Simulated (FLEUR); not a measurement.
## Collinear magnetic orders of YbPd with FLEUR

Wanted: the moments of YbPd and the energy of each order that was tried.

Main program and level: FLEUR MaX-R8.1; LDA (VWN) with U = 8.2 eV, J = 0.7 eV on Yb f; all-electron FLAPW, Dirac cores, scalar-relativistic bands.

## Step 1: The starting structure

The structure is cubic, space group Pm-3m (No. 221). The conventional cell has a = 3.447 Å, b = 3.447 Å, c = 3.447 Å, α = 90.00°, β = 90.00°, γ = 90.00°. Nearest to Yb lie 8 Pd at 2.99 Å. Nearest to Pd lie 8 Yb at 2.99 Å. Farther neighbours are not listed.

## Step 2: Order 1, typed as ferro +

The parallel start is the test of whether parallel moments hold. The U counters the self-interaction that shrinks the moments of a localised shell.

The file n_mmp_mat seeds the f occupations with whole cubic orbitals by Hund's first rule, so that the U acts from the first pass. inpgen writes inp.xml from crystal.txt; cutoffs, mixing, functional, smearing and local orbitals are then set in the file. The k list default-1 (kpts.xml, not shown) is a Γ-centred 6×6×6 mesh; where the ranks do not divide the number of points, some are split in two of half the weight.

inp.xml

```
<?xml version="1.0" encoding="UTF-8" standalone="no"?>
<fleurInput fleurInputVersion="0.39">
   <comment>
      YbPd
   </comment>
   <calculationSetup>
      <cutoffs Kmax="3.6" Gmax="10.8" GmaxXC="10.8" numbands="0"/>
      <scfLoop itmax="130" minDistance="0.0001" maxIterBroyd="15" imix="Anderson" alpha="0.05" precondParam="0.0" spinf="2.0" sdNocoIR="T"/>
      <coreElectrons ctail="T" frcor="F" kcrel="0" coretail_lmax="0"/>
      <xcFunctional name="vwn" relativisticCorrections="F"/>
      <magnetism jspins="2"/>
      <soc l_soc="F" theta="0.0" phi="0.0" spav="F"/>
      <expertModes spex="0" secvar="F"/>
      <geometryOptimization l_f="F" forcealpha="1.0" forcemix="BFGS" epsdisp="0.00001" epsforce="0.00001"/>
      <ldaU l_linMix="F" mixParam="0.05" spinf="1.0"/>
   </calculationSetup>
   <cell>
      <bzIntegration valenceElectrons="40.0" mode="hist" fermiSmearingEnergy="0.00110248">
         <kPointListSelection listName="default-1"/>
         <xi:include xmlns:xi="http://www.w3.org/2001/XInclude" href="kpts.xml"> </xi:include>
      </bzIntegration>
      <xi:include xmlns:xi="http://www.w3.org/2001/XInclude" href="sym.xml"> </xi:include>
      <bulkLattice scale="1.0">
         <bravaisMatrix>
            <row-1>    6.5138859514961993     0.0000000000000000     0.0000000000000000</row-1>
            <row-2>    0.0000000000000000     6.5138859514961993     0.0000000000000000</row-2>
            <row-3>    0.0000000000000000     0.0000000000000000     6.5138859514961993</row-3>
         </bravaisMatrix>
      </bulkLattice>
   </cell>
   <atomSpecies>
      <species name="Ytterbium 1.001" element="Yb" atomicNumber="70">
         <mtSphere radius="2.75" gridPoints="909" logIncrement="0.015"/>
         <atomicCutoffs lmax="10" lnonsphr="8"/>
         <electronConfig flipSpins="F">
            <coreConfig>(1s1/2) (2s1/2) (2p1/2) (2p3/2) (3s1/2) (3p1/2) (3p3/2) (4s1/2) (3d3/2) (3d5/2) (4p1/2) (4p3/2) (4d3/2) (4d5/2)</coreConfig>
            <valenceConfig>(5s1/2) (5p1/2) (5p3/2) (6s1/2) (4f5/2) (4f7/2)</valenceConfig>
         </electronConfig>
         <energyParameters s="6" p="6" d="5" f="4"/>
         <ldaU l="3" U="8.2" J="0.7" l_amf="F"/>
         <lo type="SCLO" l="0" n="5" eDeriv="0"/>
         <lo type="SCLO" l="1" n="5" eDeriv="0"/>
      </species>
      <species name="Palladium (Pd)" element="Pd" atomicNumber="46">
         <mtSphere radius="2.75" gridPoints="909" logIncrement="0.014"/>
         <atomicCutoffs lmax="10" lnonsphr="8"/>
         <electronConfig flipSpins="F">
            <coreConfig>(1s1/2) (2s1/2) (2p1/2) (2p3/2) (3s1/2) (3p1/2) (3p3/2) (4s1/2) (3d3/2) (3d5/2)</coreConfig>
            <valenceConfig>(4p1/2) (4p3/2) (5s1/2) (4d3/2) (4d5/2)</valenceConfig>
            <stateOccupation state="(5s1/2)" spinUp="0.500000" spinDown="0.500000"/>
            <stateOccupation state="(4d3/2)" spinUp="1.800000" spinDown="1.800000"/>
            <stateOccupation state="(4d5/2)" spinUp="2.700000" spinDown="2.700000"/>
         </electronConfig>
         <energyParameters s="5" p="5" d="4" f="4"/>
         <lo type="SCLO" l="1" n="4" eDeriv="0"/>
      </species>
   </atomSpecies>
   <atomGroups>
      <atomGroup species="Ytterbium 1.001">
         <relPos label="                   1">1.000/2.000 1.000/2.000 1.000/2.000</relPos>
         <force calculate="T" relaxXYZ="TTT"/>
      </atomGroup>
      <atomGroup species="Palladium (Pd)">
         <relPos label="                   2">.0000000000 .0000000000 .0000000000</relPos>
         <force calculate="T" relaxXYZ="TTT"/>
      </atomGroup>
   </atomGroups>
   <output dos="F" band="F" slice="F">
      <bandDOS minEnergy="-.5*Htr" maxEnergy="0.5*Htr" sigma="0.015" storeEVData="T"/>
      <plotting iplot="0" polar="F">
         <plot TwoD="T" vec1="  1.0  0.0  0.0" vec2="  0.0  1.0  0.0" vec3="  0.0  0.0  1.0" zero="  0.0  0.0  0.0" file="plot"/>
      </plotting>
      <moessbauerParams electricFieldGradient="F" isomerShift="F" coreHyperfine="F" valenceHyperfine="F"/>
   </output>
</fleurInput>
```

crystal.txt

```
YbPd
&input film=F cartesian=F /
3.44700000000  0.00000000000  0.00000000000
0.00000000000  3.44700000000  0.00000000000
0.00000000000  0.00000000000  3.44700000000
1.8897261246
1.0 1.0 1.0

2
70 0.50000000000  0.50000000000  0.50000000000 : 1.001
46 0.00000000000  0.00000000000  0.00000000000

&kpt div1=6 div2=6 div3=6 gamma=T /
```

On the command line:

```
$ OMP_NUM_THREADS=1 inpgen -f crystal.txt > inpgen.log  # inp.xml is then edited as shown
$ OMP_NUM_THREADS=1 mpirun -n 4 fleur_MPI > fleur.log
```

The program printed:

```text
Welcome to FLEUR        (www.flapw.de)
      MaX-Release 8.1          (www.max-centre.eu)

 ========== k-point set info ==========
 Selected k-point list: default-1
 k-point list type: mesh
 6 x 6 x 6
 Number of k points: 20

 ------------Calculation Setup---------------------------
 Number of MPI-tasks      :            4
 Number of PE/node        :            4
 Number of OMP-threads    :            1
 k-points in parallel     :            4
 pe's per k-point         :            1
 No of k-point loops      :            5
 Eigenvalue solver        :       lapack
 Number of basis functions:          240
 Approximate size of matrices (H+S) per k-point:         0.001 GB
 --------------------------------------------------------
 Iteration:     1   Distance:      49.81492990 me/bohr^3
 Iteration:     2   Distance:      44.80390349 me/bohr^3
 Iteration:     3   Distance:      35.97659082 me/bohr^3
 Iteration:     4   Distance:      59.82406286 me/bohr^3
 Iteration:     5   Distance:      66.96352105 me/bohr^3
 Iteration:     6   Distance:      55.25424026 me/bohr^3
 Iteration:     7   Distance:      62.13563860 me/bohr^3
 Iteration:     8   Distance:      84.90117122 me/bohr^3
 Iteration:     9   Distance:      81.29307851 me/bohr^3
 Iteration:    10   Distance:      26.66869210 me/bohr^3
[... 15 iterations left out ...]
 Iteration:    26   Distance:       0.02442430 me/bohr^3
 Iteration:    27   Distance:       0.00765242 me/bohr^3
 Iteration:    28   Distance:       0.00724807 me/bohr^3
 Iteration:    29   Distance:       0.00569151 me/bohr^3
 Iteration:    30   Distance:       0.00428286 me/bohr^3
 Iteration:    31   Distance:       0.00189735 me/bohr^3
 Iteration:    32   Distance:       0.00132620 me/bohr^3
 Iteration:    33   Distance:       0.00052868 me/bohr^3
 Iteration:    34   Distance:       0.00080396 me/bohr^3
 Iteration:    35   Distance:       0.00008927 me/bohr^3

 ********************************************************************
 Run finished successfully
 Stop message:
   all done
 ********************************************************************

--- out.xml (last complete iteration) ---
<iteration numberForCurrentRun="   35" overallNumber="   35">
         [... left out ...]
         <bandgap value="0.0000011263" units="eV"/>
         <sumValenceSingleParticleEnergies value="-9.7458376234" units="Htr"/>
         <FermiEnergy value="0.2826984425" units="Htr"/>
         <valenceDensity>
            <mtCharges spin="1">
               <mtCharge atomType="1" total="11.2673575" s="1.1236686" p="3.0038854" d="0.2020057" f="6.9325426"/>
               <mtCharge atomType="2" total="7.7643969" s="0.3208487" p="3.1145448" d="4.3169480" f="0.0086262"/>
            </mtCharges>
            <mtCharges spin="2">
               <mtCharge atomType="1" total="11.2673577" s="1.1236685" p="3.0038854" d="0.2020057" f="6.9325427"/>
               <mtCharge atomType="2" total="7.7643977" s="0.3208490" p="3.1145449" d="4.3169484" f="0.0086262"/>
            </mtCharges>
            <spinDependentCharge spin="1" total="19.9999994" interstitial="0.9682450" mtSpheres="19.0317544"/>
            <spinDependentCharge spin="2" total="20.0000006" interstitial="0.9682452" mtSpheres="19.0317554"/>
            <totalCharge value="40.0000000000"/>
         </valenceDensity>
         [... left out ...]
         <allElectronCharges>
            <spinDependentCharge spin="1" total="57.9999994" interstitial="0.9684165" mtSpheres="57.0315829"/>
            <spinDependentCharge spin="2" total="58.0000005" interstitial="0.9684167" mtSpheres="57.0315838"/>
            <totalCharge value="115.9999999786"/>
         </allElectronCharges>
         <magneticMomentsInMTSpheres units="muBohr">
            <globalMagMoment atomType="1" vec="0.00000   0.00000   0.00000"/>
            <localMagMoment atomType="1" vec="0.00000   0.00000   0.00000"/>
            <globalMagMoment atomType="2" vec="0.00000   0.00000   0.00000"/>
            <localMagMoment atomType="2" vec="0.00000   0.00000   0.00000"/>
         </magneticMomentsInMTSpheres>
         <moessbauerParams unitsHFF="kG" unitsIS="e/bohr^3" unitsEFG="Htr/bohr^2">
         </moessbauerParams>
         <totalEnergy value="   -19109.6995123300" units="Htr">
            <sumOfEigenvalues value="   -11605.5537117612">
               <coreElectrons value="-11595.8078741378"/>
               <valenceElectrons value="-9.7458376234"/>
            </sumOfEigenvalues>
            <densityCoulombPotentialIntegral value="-31929.8796878213"/>
            <densityEffectivePotentialIntegral value="-32494.5106691360"/>
            <chargeDenXCDenIntegral value="-425.5845128072"/>
            <FockExchangeEnergyValence value="0.0000000000"/>
            <FockExchangeEnergyCore value="0.0000000000"/>
            <atomTypeDependentContributions atomType="1">
               <electronNucleiInteractionDifferentMTs value="17460.6338923072"/>
               <MadelungTerm value="-28.3383461999"/>
            </atomTypeDependentContributions>
            <atomTypeDependentContributions atomType="2">
               <electronNucleiInteractionDifferentMTs value="6109.3286348042"/>
               <MadelungTerm value="-11.7235735017"/>
            </atomTypeDependentContributions>
            <dftUCorrection value="-1.8923338259"/>
            <tkbTimesEntropy value="0.0002452423"/>
            <freeEnergy value="-19109.6997575723"/>
            <extrapolationTo0K value="-19109.6996349512"/>
         </totalEnergy>
         <ldaUDensityMatrix>
            <densityMatrixFor spin="1" atomType="1" uIndex="1" l="3" U="8.20000000" J="0.70000000">
               (+0.99010,+0.00000) (+0.00000,+0.00000) (+0.00000,+0.00000) (+0.00000,+0.00000) (-0.00055,+0.00000) (+0.00000,+0.00000) (+0.00000,+0.00000)
               (+0.00000,+0.00000) (+0.99094,+0.00000) (+0.00000,+0.00000) (+0.00000,+0.00000) (+0.00000,+0.00000) (-0.00012,+0.00000) (+0.00000,+0.00000)
               (+0.00000,+0.00000) (+0.00000,+0.00000) (+0.99039,+0.00000) (+0.00000,+0.00000) (+0.00000,+0.00000) (+0.00000,+0.00000) (-0.00055,+0.00000)
               (+0.00000,+0.00000) (+0.00000,+0.00000) (+0.00000,+0.00000) (+0.98967,+0.00000) (+0.00000,+0.00000) (+0.00000,+0.00000) (+0.00000,+0.00000)
               (-0.00055,+0.00000) (+0.00000,+0.00000) (+0.00000,+0.00000) (+0.00000,+0.00000) (+0.99039,+0.00000) (+0.00000,+0.00000) (+0.00000,+0.00000)
               (+0.00000,+0.00000) (-0.00012,+0.00000) (+0.00000,+0.00000) (+0.00000,+0.00000) (+0.00000,+0.00000) (+0.99094,+0.00000) (+0.00000,+0.00000)
               (+0.00000,+0.00000) (+0.00000,+0.00000) (-0.00055,+0.00000) (+0.00000,+0.00000) (+0.00000,+0.00000) (+0.00000,+0.00000) (+0.99010,+0.00000)
            </densityMatrixFor>
            <densityMatrixFor spin="2" atomType="1" uIndex="1" l="3" U="8.20000000" J="0.70000000">
               (+0.99010,+0.00000) (+0.00000,+0.00000) (+0.00000,+0.00000) (+0.00000,+0.00000) (-0.00055,+0.00000) (+0.00000,+0.00000) (+0.00000,+0.00000)
               (+0.00000,+0.00000) (+0.99094,+0.00000) (+0.00000,+0.00000) (+0.00000,+0.00000) (+0.00000,+0.00000) (-0.00012,+0.00000) (+0.00000,+0.00000)
               (+0.00000,+0.00000) (+0.00000,+0.00000) (+0.99039,+0.00000) (+0.00000,+0.00000) (+0.00000,+0.00000) (+0.00000,+0.00000) (-0.00055,+0.00000)
               (+0.00000,+0.00000) (+0.00000,+0.00000) (+0.00000,+0.00000) (+0.98967,+0.00000) (+0.00000,+0.00000) (+0.00000,+0.00000) (+0.00000,+0.00000)
               (-0.00055,+0.00000) (+0.00000,+0.00000) (+0.00000,+0.00000) (+0.00000,+0.00000) (+0.99039,+0.00000) (+0.00000,+0.00000) (+0.00000,+0.00000)
               (+0.00000,+0.00000) (-0.00012,+0.00000) (+0.00000,+0.00000) (+0.00000,+0.00000) (+0.00000,+0.00000) (+0.99094,+0.00000) (+0.00000,+0.00000)
               (+0.00000,+0.00000) (+0.00000,+0.00000) (-0.00055,+0.00000) (+0.00000,+0.00000) (+0.00000,+0.00000) (+0.00000,+0.00000) (+0.99010,+0.00000)
            </densityMatrixFor>
         </ldaUDensityMatrix>
         <ldaUDensityMatrixConvergence>
            <distance spin="1" distance="0.000000"/>
            <distance spin="2" distance="0.000000"/>
         </ldaUDensityMatrixConvergence>
         <densityConvergence units="me/bohr^3">
            <chargeDensity spin="1" distance="0.0000484760"/>
            <chargeDensity spin="2" distance="0.0000443939"/>
            <overallChargeDensity distance="0.0000892666"/>
            <spinDensity distance="0.0000259412"/>
         </densityConvergence>
      </iteration>
```

Elapsed: 18 s, on 4 MPI ranks of Intel Xeon Platinum 8488C (Sapphire Rapids), shared host; peak memory 0.24 GiB; 72 s of CPU time.

This step gave:

| Quantity | Value |
| --- | --- |
| free energy | -520001.4211 eV |
| program's band gap on this mesh (in a metal only a level spacing) | 1.13e-6 eV |
| final state | non-magnetic |

The moments were lost under the U: either the shell is closed or low-spin here, or a magnetic state was missed.

After 35 cycles the seed has died away: no moment is left.

(Part 1 of 2 ends here.)

[Logs and program files are shortened in this print: banners, set-up blocks, solver, clock and traceback lines can be left out without a mark of their own.]

[Logs are printed without paths, hosts, clocks, repeated set-up lines and the standing remarks that a program may print on its own settings, such as how far it seeks lower states.]

[Hosts, paths, dates, database ids (printed as entryN), source tags and the programs' standing remarks are cut or masked in the printed files.]

[Where a cell is said to come from a database of computed structures, the database is the Materials Project.]
